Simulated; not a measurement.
# Simulated STM of Os(0001)-(√3×√3)R30°-O, hcp site

Wanted: filled- and empty-state images of Os(0001)-(√3×√3)R30°-O, hcp site.

Main program and level: unnamed code; plane-wave DFT, PBE, built-in PAW, in the first sound run; inputs show where later runs differ.

Most raw output is cut from this account.

### 1. The starting structure

The cell holds 13 atoms: 12 Os and 1 O. Its edges and angles: a = 4.746 Å, b = 4.746 Å, c = 24.933 Å, α = 90.0°, β = 90.0°, γ = 60.0°. Vacuum lies along c.

### 2. Relaxation

The structure is relaxed first, because levels and dipoles at a surface follow the positions of the outer atoms.

Input file input.yaml:

```yaml
crystal:
  lattice:
    - [4.7458192127, 0.0, 0.0]
    - [2.3729096064, 4.11, 0.0]
    - [0.0, 0.0, 24.9332504132]
  atoms:
    - { symbol: Os, position: [0.0, 0.33333333, 0.3409102247] }
    - { symbol: Os, position: [0.33333333, 0.66666667, 0.3409102247] }
    - { symbol: Os, position: [0.66666667, 0.0, 0.3409102247] }
    - { symbol: Os, position: [0.0, 0.0, 0.4276710747] }
    - { symbol: Os, position: [0.33333333, 0.33333333, 0.4276710747] }
    - { symbol: Os, position: [0.66666667, 0.66666667, 0.4276710747] }
    - { symbol: Os, position: [0.0, 0.33333333, 0.5144319247] }
    - { symbol: Os, position: [0.33333333, 0.66666667, 0.5144319247] }
    - { symbol: Os, position: [0.66666667, 0.0, 0.5144319247] }
    - { symbol: Os, position: [0.0, 0.0, 0.6011927748] }
    - { symbol: Os, position: [0.33333333, 0.33333333, 0.6011927748] }
    - { symbol: Os, position: [0.66666667, 0.66666667, 0.6011927748] }
    - { symbol: O, position: [0.6666666667, 1.0, 0.6590897753] }
kpoints:
  mp_grid: { grid: [7, 7, 1] }
hamiltonian:
  xc: pbe
scf:
  occupations: { method: fermi_dirac, width: 0.1 }
  convergence: { dr2_threshold: 1.0e-08 }
efield:
  axis: 3
  dipole_correction: true
  ramp_position: 0.97
  ramp_width: 0.06
relax:
  f_tol: 0.015
  max_steps: 90
  constraints: [{ sites: [0, 1, 2, 3, 4, 5] }]
output:
  write_potential: true
  write_density: true
  volumetric_format: npy
```

Launch:

```
> dft run input.yaml --threads 4 --pin off --max-ram 12288MiB --backend cpu --events-out ev --progress --plain --runs-dir out
```

Run time: 38 s. Hardware: 4 threads of AMD EPYC 9R14 (Zen 4), shared host; peak memory 1.5 GiB.

This run has no spin polarisation, although Os can carry a moment.

Relaxation path:

```csv
step,energy less that of the first step (eV),largest force component (eV/Å)
1,0.0000,1.6600
2,-0.0885,0.8066
3,-0.1449,0.1697
4,-0.1481,0.0594
5,-0.1483,0.0091
```

The run keeps the 6 symmetry operations that it works with, so distortions that break them were not tested.

The atoms that moved most (Å):

```csv
atom,dx,dy,dz,length
O13,0.000,0.000,-0.134,0.134
Os7,0.000,0.000,0.035,0.035
Os8,0.000,0.000,0.035,0.035
Os9,0.000,0.000,-0.032,0.032
Os11,0.002,-0.004,-0.009,0.010
Os10,-0.004,0.000,-0.009,0.010
Os12,0.002,0.004,-0.009,0.010
```

The relaxed structure:

```cif
data_structure
_symmetry_space_group_name_H-M 'P 1'
_symmetry_Int_Tables_number 1
_cell_length_a 4.7458
_cell_length_b 4.7458
_cell_length_c 24.9333
_cell_angle_alpha 90.000
_cell_angle_beta 90.000
_cell_angle_gamma 60.000
_cell_volume 486.33
loop_
_atom_site_label
_atom_site_type_symbol
_atom_site_fract_x
_atom_site_fract_y
_atom_site_fract_z
_atom_site_occupancy
Os1 Os 0.00000 0.33333 0.34091 1
Os2 Os 0.33333 0.66667 0.34091 1
Os3 Os 0.66667 0.00000 0.34091 1
Os4 Os 0.00000 0.00000 0.42767 1
Os5 Os 0.33333 0.33333 0.42767 1
Os6 Os 0.66667 0.66667 0.42767 1
Os7 Os 0.00000 0.33333 0.51582 1
Os8 Os 0.33333 0.66667 0.51582 1
Os9 Os 0.66667 0.00000 0.51315 1
Os10 Os 0.99913 0.00000 0.60083 1
Os11 Os 0.33420 0.33246 0.60083 1
Os12 Os 0.66667 0.66754 0.60083 1
O13 O 0.66667 0.00000 0.65371 1
```

This step gave:

| Item | Value |
| --- | --- |
| energy at zero smearing | -137174.6336 eV |
| work function, upper face | 5.648 eV |
| work function, lower face | 5.369 eV |
| dipole along the normal | -0.03000 e·Å |
| step between the vacuum levels | 0.2783 eV |

The relaxation took 5 steps and lowered the energy by 0.15 eV; the largest force on the free atoms ends at 0.0091 eV/Å.

The work function of the upper face is 5.65 eV.

### 3. Band densities for the images

This step: plane-wave DFT, PBE, built-in PAW; Tersoff-Hamann images.

In the Tersoff-Hamann model the current follows the density of the states between the Fermi level and the bias, at the tip's place. That density is a faint tail, so the mesh is dense, empty bands are added and converged tightly, and narrow windows give the spectrum.

Input file input.yaml:

```yaml
crystal:
  lattice:
    - [4.7458192127, 0.0, 0.0]
    - [2.3729096064, 4.11, 0.0]
    - [0.0, 0.0, 24.9332504132]
  atoms:
    - { symbol: Os, position: [0.0, 0.3333333333, 0.3409102247] }
    - { symbol: Os, position: [0.3333333333, 0.6666666667, 0.3409102247] }
    - { symbol: Os, position: [0.6666666667, 0.0, 0.3409102247] }
    - { symbol: Os, position: [-1.7e-09, 0.0, 0.4276710747] }
    - { symbol: Os, position: [0.333333335, 0.3333333317, 0.4276710747] }
    - { symbol: Os, position: [0.6666666667, 0.6666666683, 0.4276710747] }
    - { symbol: Os, position: [0.0, 0.3333333333, 0.5158178712] }
    - { symbol: Os, position: [0.3333333333, 0.6666666667, 0.5158178712] }
    - { symbol: Os, position: [0.6666666667, 0.0, 0.5131542078] }
    - { symbol: Os, position: [-0.0008701964, 0.0, 0.6008274605] }
    - { symbol: Os, position: [0.3342035297, 0.3324631369, 0.6008274605] }
    - { symbol: Os, position: [0.6666666667, 0.6675368631, 0.6008274605] }
    - { symbol: O, position: [0.6666666667, 1.0, 0.6537092629] }
kpoints:
  mp_grid: { grid: [18, 18, 1] }
hamiltonian:
  xc: pbe
scf:
  occupations: { method: fermi_dirac, width: 0.05 }
  convergence: { dr2_threshold: 1.0e-09 }
  n_extra_bands: 26
efield:
  axis: 3
  dipole_correction: true
  ramp_position: 0.97
  ramp_width: 0.06
output:
  band_densities:
    - { e_range: [-0.1, 0] }
    - { e_range: [-0.5, 0] }
    - { e_range: [-1.0, 0] }
    - { e_range: [0, 0.1] }
    - { e_range: [0, 0.5] }
    - { e_range: [0, 1.0] }
    - { e_range: [-2.0, -1.8] }
    - { e_range: [-1.8, -1.6] }
    - { e_range: [-1.6, -1.4] }
    - { e_range: [-1.4, -1.2] }
    - { e_range: [-1.2, -1.0] }
    - { e_range: [-1.0, -0.8] }
    - { e_range: [-0.8, -0.6] }
    - { e_range: [-0.6, -0.4] }
    - { e_range: [-0.4, -0.2] }
    - { e_range: [-0.2, 0.0] }
    - { e_range: [0.0, 0.2] }
    - { e_range: [0.2, 0.4] }
    - { e_range: [0.4, 0.6] }
    - { e_range: [0.6, 0.8] }
    - { e_range: [0.8, 1.0] }
    - { e_range: [1.0, 1.2] }
    - { e_range: [1.2, 1.4] }
    - { e_range: [1.4, 1.6] }
    - { e_range: [1.6, 1.8] }
    - { e_range: [1.8, 2.0] }
  band_residual_tolerance: 0.0001
  dos: { projected: true, e_range: [-5, 4] }
  write_potential: true
  write_density: true
  volumetric_format: npy
```

Wall time 75 s (4 threads); peak memory 3.1 GiB; 4.7 min of CPU time.

Numbers from this step:

```yaml
energy_at_zero_smearing: -137174.6093 eV
work_function_upper_face: 5.664 eV
work_function_lower_face: 5.395 eV
dipole_along_the_normal: -0.02898 e·Å
decay_constant_at_minus_0p1_v: 1.415 Å⁻¹
decay_constant_at_minus_0p5_v: 1.417 Å⁻¹
decay_constant_at_minus_1_v: 1.418 Å⁻¹
decay_constant_at_plus_0p1_v: 1.446 Å⁻¹
decay_constant_at_plus_0p5_v: 1.475 Å⁻¹
decay_constant_at_plus_1_v: 1.368 Å⁻¹
step_between_the_vacuum_levels: 0.2689 eV
```

Tip height over the top atom over a1 and a2. Constant current at the density 1.356e-07 e/Å^3, sample bias +0.1 V.

Values in Å, 16 rows by 16 columns:
```
3.48 3.52 3.55 3.55 3.54 3.50 3.46 3.42 3.41 3.41 3.42 3.43 3.43 3.42 3.42 3.44
3.46 3.51 3.54 3.56 3.55 3.53 3.50 3.46 3.43 3.42 3.42 3.42 3.42 3.41 3.41 3.43
3.45 3.49 3.53 3.56 3.56 3.56 3.53 3.50 3.47 3.44 3.43 3.42 3.41 3.40 3.40 3.42
3.44 3.48 3.52 3.55 3.57 3.57 3.56 3.54 3.51 3.48 3.46 3.44 3.43 3.41 3.41 3.42
3.45 3.48 3.52 3.55 3.57 3.58 3.57 3.56 3.54 3.52 3.50 3.48 3.46 3.44 3.43 3.44
3.48 3.50 3.52 3.55 3.56 3.57 3.57 3.57 3.56 3.55 3.54 3.52 3.50 3.49 3.47 3.47
3.51 3.52 3.54 3.55 3.56 3.56 3.56 3.56 3.56 3.56 3.55 3.55 3.54 3.53 3.52 3.51
3.54 3.54 3.55 3.55 3.55 3.55 3.55 3.54 3.54 3.54 3.55 3.55 3.55 3.55 3.55 3.54
3.56 3.56 3.56 3.55 3.55 3.54 3.53 3.52 3.51 3.51 3.52 3.54 3.55 3.56 3.56 3.56
3.57 3.57 3.56 3.55 3.54 3.52 3.50 3.49 3.47 3.47 3.48 3.50 3.52 3.55 3.56 3.57
3.58 3.57 3.56 3.54 3.52 3.50 3.48 3.46 3.44 3.43 3.44 3.45 3.48 3.52 3.55 3.57
3.57 3.57 3.56 3.54 3.51 3.48 3.46 3.44 3.43 3.41 3.41 3.42 3.44 3.48 3.52 3.55
3.56 3.56 3.56 3.53 3.50 3.47 3.44 3.43 3.42 3.41 3.40 3.40 3.42 3.45 3.49 3.53
3.54 3.56 3.55 3.53 3.50 3.46 3.43 3.42 3.42 3.42 3.42 3.41 3.41 3.43 3.46 3.51
3.52 3.55 3.55 3.54 3.50 3.46 3.42 3.41 3.41 3.42 3.43 3.43 3.42 3.42 3.44 3.48
3.50 3.54 3.55 3.55 3.52 3.48 3.43 3.40 3.40 3.42 3.43 3.43 3.43 3.42 3.43 3.46
```
Columns: a1 from 0 to 0.938; rows upwards: a2 from 0 to 0.938.

Tip height over the top atom over a1 and a2. Constant current at the density 4.735e-07 e/Å^3, sample bias +0.5 V.

Ten even steps from '0' (3.460 Å) to '9' (3.525 Å):
```
8998520136898766
6788642235787654
3567764446776432
1256766667776410
0145677778987410
1245677788998631
3356776667999753
5568887555688875
6679997533356776
7788998631124567
7777898741001456
7666677764101256
7764446776432356
8864223578765467
9985201368987668
9996300147999778
```
Columns: a1 from 0 to 0.938; rows upwards: a2 from 0 to 0.938.

Tip height over the top atom over a1 and a2. Constant current at the density 1.135e-06 e/Å^3, sample bias +1 V.

Ten even steps from '0' (3.45 Å) to '9' (3.64 Å):
```
2110001257899764
2110000135788764
2100000013566653
1000000012344432
1000000001222221
0000000000111110
0000000000111100
0000000000000000
0001111000000000
0000111110000000
0000122222110000
0000123444321000
0000013566653210
1000013578876421
1100012578997642
2110001468999753
```
Columns: a1 from 0 to 0.938; rows upwards: a2 from 0 to 0.938.

Tip height over the top atom over a1 and a2. Constant current at the density 1.243e-07 e/Å^3, sample bias -0.1 V.

Ten even steps from '0' (3.47 Å) to '9' (3.60 Å):
```
2111000146899753
2111100024688753
1001100012456542
0000000011234321
0000000111222210
0000000111111100
0001110001111100
0011110000111100
0011111000001110
0111111100000000
0011122221000000
0000112343210000
1100012456542100
1110002468875321
1110001468997532
2111000258998742
```
Columns: a1 from 0 to 0.938; rows upwards: a2 from 0 to 0.938.

Density over a1 and a2. Constant height 3.5 Å over the top atom, sample bias -0.5 V.

Ten even steps from '_' (0.66 × 1e-6 e/Å³) to '@' (1.02 × 1e-6 e/Å³):
```
--**##%%##==::______..::....__..
::++##%%%%**==::..__......____..
..==**%%@@%%**==::......________
..--**%%@@@@%%##++--::....______
::--++##@@@@@@%%##**==--::......
--==**##@@@@@@@@%%####**++----::
++++**##%%@@@@%%%%%%%%####**++++
######%%%%%%##########%%%%%%####
%%%%%%%%####**++++++++**##%%@@@@
@@@@%%####**++----::--==**##@@@@
@@@@%%##**==--::......::--++##@@
@@@@%%##++--::....______..--**%%
%%@@%%**==::......________..==**
##%%%%**==::..__......____..::++
**##%%##==::______..::....__..--
==##%%##++--..____..::::......::
```
Columns: a1 from 0 to 0.938; rows upwards: a2 from 0 to 0.938.

Local density of states 4 A over the top atom against energy, zero at the Fermi level; values in e/(Å³ eV):

```csv
energy (eV),mean over the cell,over O (atom 13),over Os (atom 10)
-1.90,1.6e-7,9.2e-8,1.6e-7
-1.70,1.2e-7,1.0e-7,1.2e-7
-1.50,3.8e-7,2.4e-7,3.9e-7
-1.30,1.9e-7,1.4e-7,1.9e-7
-1.10,2.4e-7,3.2e-7,2.3e-7
-0.90,2.3e-7,4.4e-7,2.2e-7
-0.70,1.4e-7,1.3e-7,1.4e-7
-0.50,7.0e-7,3.3e-7,7.1e-7
-0.30,3.5e-7,2.7e-7,3.4e-7
-0.10,3.6e-7,3.9e-7,3.6e-7
-0.05,3.0e-7,3.6e-7,3.0e-7
0.05,3.2e-7,2.1e-7,3.2e-7
0.10,2.6e-7,2.1e-7,2.6e-7
0.30,1.8e-7,2.0e-7,2.0e-7
0.50,2.0e-7,3.5e-7,1.9e-7
0.70,3.3e-7,6.1e-7,3.1e-7
0.90,4.5e-7,6.3e-7,4.4e-7
1.10,6.8e-7,7.6e-7,6.6e-7
1.30,4.4e-7,9.3e-7,4.1e-7
1.50,7.0e-7,8.8e-7,6.8e-7
1.70,2.0e-6,2.4e-6,2.0e-6
1.90,6.7e-6,9.3e-6,6.7e-6
```

States from -1 to 0 eV. The planar mean of the window's density by height over the top atom:

```csv
height over the top atom (Å),planar mean of the window's density (e/Å³)
1.50,5.4e-4
1.75,2.5e-4
2.00,1.2e-4
2.25,5.6e-5
2.50,2.7e-5
2.75,1.3e-5
3.00,6.2e-6
3.25,3.0e-6
3.50,1.5e-6
3.75,7.2e-7
4.00,3.5e-7
4.25,1.8e-7
4.50,8.7e-8
4.75,4.3e-8
5.00,2.2e-8
5.25,1.1e-8
5.50,5.4e-9
5.75,2.7e-9
6.00,1.4e-9
6.25,6.9e-10
6.50,3.5e-10
6.75,1.8e-10
7.00,9.2e-11
```

Projected DOS per atom over height of the atomic layer and energy from the Fermi level. Layers: Os3 Os3 Os3 Os3 O from below.

Ten even steps from '_' (0.13 states/eV) to '@' (2.75 states/eV), each cell a mean:
```
__________
__________
__________
....::::..
--++====..
==++++--__
--------__
--::::::__
--::::::__
--....--__
==::::--__
--....::__
--....::__
==----==__
++----==__
@@======__
==--==++__
--====--__
--------__
..::::::..
------::__
======--==
```
Columns: height of the atomic layer (Å) from 8.5 to 16.3 (not evenly spaced); rows upwards: energy from the Fermi level (eV) from -4.97 to 3.92.

Band density in the ca plane at fractional y = 0.000, with atoms of Os and O within 0.2 Å of it.

Ten steps, logarithmic in the rise over the least value, from '0' (0.00 × 1e-2 Å⁻³) to '9' (3.24 × 1e-2 Å⁻³), each cell a mean:
```
44443468877533331599886642100000000000000000
66776446766556553467885433100000000000000000
89998624544578776334664665310000000000000000
89999722323478887413325898520000000000000000
89999731222478887412315898520000000000000000
89999622333578787313433666410000000000000000
67777422333455665223431222100000000000000000
44554322221223332112222110000000000000000000
44443212211111221122222221000000000000000000
44444323343322221235434432100000000000000000
55544335666444332357766643100000000000000000
45543457777544432357889753100000000000000000
34433467787522331489899853100000000000000000
```
Columns run along c (16.0 Å, from fractional 0.31 to 0.95 of the cell), rows up along a (4.7 Å). Atoms in or near the plane, at fractional coordinates: Os at (0.34, 0.67), Os at (0.43, 0.00), Os at (0.51, 0.67), Os at (0.60, 0.00), O at (0.65, 0.67).

Band density in the ca plane at fractional y = 0.000, with atoms of Os and O within 0.2 Å of it.

Values in Å⁻³, 7 rows by 16 columns, each cell a mean:
```
0.03 0.02 0.04 0.06 0.02 0.02 0.06 0.12 0.03 0.01 0.00 0.00 0.00 0.00 0.00 0.00
0.13 0.10 0.01 0.02 0.05 0.08 0.01 0.02 0.05 0.04 0.00 0.00 0.00 0.00 0.00 0.00
0.12 0.15 0.01 0.01 0.05 0.09 0.02 0.01 0.08 0.08 0.00 0.00 0.00 0.00 0.00 0.00
0.05 0.06 0.01 0.01 0.02 0.04 0.01 0.01 0.01 0.01 0.00 0.00 0.00 0.00 0.00 0.00
0.01 0.01 0.00 0.00 0.00 0.01 0.00 0.01 0.01 0.00 0.00 0.00 0.00 0.00 0.00 0.00
0.02 0.01 0.02 0.03 0.01 0.01 0.01 0.05 0.03 0.00 0.00 0.00 0.00 0.00 0.00 0.00
0.01 0.01 0.05 0.07 0.01 0.01 0.04 0.11 0.09 0.01 0.00 0.00 0.00 0.00 0.00 0.00
```
Columns run along c (16.0 Å, from fractional 0.31 to 0.95 of the cell), rows up along a (4.7 Å). Atoms in or near the plane, at fractional coordinates: Os at (0.34, 0.67), Os at (0.43, 0.00), Os at (0.51, 0.67), Os at (0.60, 0.00), O at (0.65, 0.67).

Band density in the ca plane at fractional y = 0.000, with atoms of Os and O within 0.2 Å of it.

Values in Å⁻³, 7 rows by 16 columns, each cell a mean:
```
0.05 0.03 0.08 0.12 0.04 0.03 0.08 0.20 0.05 0.01 0.00 0.00 0.00 0.00 0.00 0.00
0.18 0.17 0.02 0.03 0.09 0.14 0.03 0.04 0.07 0.06 0.00 0.00 0.00 0.00 0.00 0.00
0.18 0.22 0.01 0.01 0.08 0.15 0.03 0.01 0.13 0.12 0.00 0.00 0.00 0.00 0.00 0.00
0.08 0.09 0.02 0.02 0.04 0.07 0.01 0.02 0.01 0.01 0.00 0.00 0.00 0.00 0.00 0.00
0.03 0.02 0.01 0.01 0.01 0.01 0.01 0.01 0.01 0.00 0.00 0.00 0.00 0.00 0.00 0.00
0.03 0.03 0.03 0.05 0.02 0.02 0.03 0.08 0.05 0.01 0.00 0.00 0.00 0.00 0.00 0.00
0.02 0.02 0.09 0.13 0.02 0.02 0.05 0.18 0.13 0.01 0.00 0.00 0.00 0.00 0.00 0.00
```
Columns run along c (16.0 Å, from fractional 0.31 to 0.95 of the cell), rows up along a (4.7 Å). Atoms in or near the plane, at fractional coordinates: Os at (0.34, 0.67), Os at (0.43, 0.00), Os at (0.51, 0.67), Os at (0.60, 0.00), O at (0.65, 0.67).

By hand: a state at energy E under a flat barrier decays with κ = 0.512 √(barrier in eV) Å⁻¹. For the window at +0.1 V the mean barrier is 5.66 − (+0.05) = 5.61 eV, so κ = 1.21 Å⁻¹ for states at the zone centre; the fit gives 1.45 Å⁻¹. It is larger, as for states with momentum along the surface, which decay faster.

Over the biases and setpoints the corrugation runs from 0.065 to 0.19 Å.

### 4. Another functional: hamiltonian.xc = "lda"

This step: plane-wave DFT, LDA, built-in PAW; Tersoff-Hamann images, but for the change named below.

The geometry is kept and the functional is LDA; other changes against the main runs: but for the change named below files.

input.yaml, the sections that differ from step 3:

```yaml
hamiltonian:
  xc: lda
output:
  band_densities: [{ e_range: [-0.5, 0] }, { e_range: [0, 0.5] }]
  write_potential: true
  write_density: true
  volumetric_format: npy
# crystal, kpoints, scf, efield: as in step 3
```

Elapsed: 50 s, on 4 threads; peak memory 3 GiB.

Numbers from this step:

- energy at zero smearing: -133968.1804 eV
- work function, upper face: 6.035 eV
- work function, lower face: 5.730 eV
- dipole along the normal: -0.03285 e·Å
- decay constant at -0.5 V: 1.458 Å⁻¹
- decay constant at +0.5 V: 1.514 Å⁻¹
- step between the vacuum levels: 0.3047 eV

Tip height over the top atom over a1 and a2. Constant current at the density 7.113e-07 e/Å^3, sample bias -0.5 V.

Values in Å, 16 rows by 16 columns:
```
3.48 3.52 3.54 3.54 3.53 3.50 3.46 3.43 3.42 3.44 3.45 3.46 3.46 3.44 3.44 3.45
3.46 3.50 3.53 3.55 3.55 3.52 3.49 3.46 3.43 3.43 3.44 3.45 3.45 3.44 3.43 3.44
3.45 3.49 3.52 3.55 3.56 3.55 3.52 3.50 3.47 3.45 3.44 3.44 3.44 3.42 3.42 3.42
3.44 3.48 3.52 3.55 3.56 3.56 3.55 3.53 3.51 3.48 3.46 3.45 3.44 3.43 3.42 3.42
3.45 3.48 3.51 3.54 3.56 3.57 3.56 3.55 3.54 3.52 3.50 3.48 3.46 3.45 3.44 3.44
3.47 3.49 3.52 3.54 3.56 3.56 3.57 3.56 3.55 3.54 3.53 3.52 3.50 3.48 3.47 3.47
3.50 3.51 3.53 3.54 3.55 3.56 3.56 3.56 3.55 3.55 3.54 3.54 3.53 3.52 3.51 3.50
3.53 3.53 3.54 3.54 3.55 3.55 3.54 3.54 3.53 3.53 3.54 3.54 3.55 3.55 3.54 3.54
3.56 3.55 3.55 3.54 3.54 3.53 3.52 3.51 3.50 3.50 3.51 3.53 3.54 3.55 3.56 3.56
3.57 3.56 3.55 3.54 3.53 3.52 3.50 3.48 3.47 3.47 3.47 3.49 3.52 3.54 3.56 3.56
3.57 3.56 3.55 3.54 3.52 3.50 3.48 3.46 3.45 3.44 3.44 3.45 3.48 3.51 3.54 3.56
3.56 3.56 3.55 3.53 3.51 3.48 3.46 3.45 3.44 3.43 3.42 3.42 3.44 3.48 3.52 3.55
3.55 3.56 3.55 3.52 3.50 3.47 3.45 3.44 3.44 3.44 3.42 3.42 3.42 3.45 3.49 3.52
3.53 3.55 3.55 3.52 3.49 3.46 3.43 3.43 3.44 3.45 3.45 3.44 3.43 3.44 3.46 3.50
3.52 3.54 3.54 3.53 3.50 3.46 3.43 3.42 3.44 3.45 3.46 3.46 3.44 3.44 3.45 3.48
3.50 3.53 3.54 3.54 3.51 3.47 3.43 3.42 3.42 3.45 3.46 3.47 3.46 3.44 3.44 3.47
```
Columns: a1 from 0 to 0.938; rows upwards: a2 from 0 to 0.938.

Tip height over the top atom over a1 and a2. Constant current at the density 3.832e-07 e/Å^3, sample bias +0.5 V.

Ten even steps from '0' (3.461 Å) to '9' (3.535 Å):
```
7776410136898766
5676532135787654
2456543345676532
0245555556665310
0134555567776410
0134555567887521
2245665556787642
4456765444567654
5567876422245665
5567887521013455
5556777641001345
5555566653100245
6543345676532245
7653213578765456
7764101368987667
7875200147999767
```
Columns: a1 from 0 to 0.938; rows upwards: a2 from 0 to 0.938.

The work function comes to 6.03 eV, +0.37 eV from the first level.

(Part 1 of 2 ends here.)

[Logs are printed without paths, hosts, clocks, repeated set-up lines and the standing remarks that a program may print on its own settings, such as how far it seeks lower states.]

[Hosts, paths, dates, database ids (printed as entryN), source tags and the programs' standing remarks are cut or masked in the printed files.]
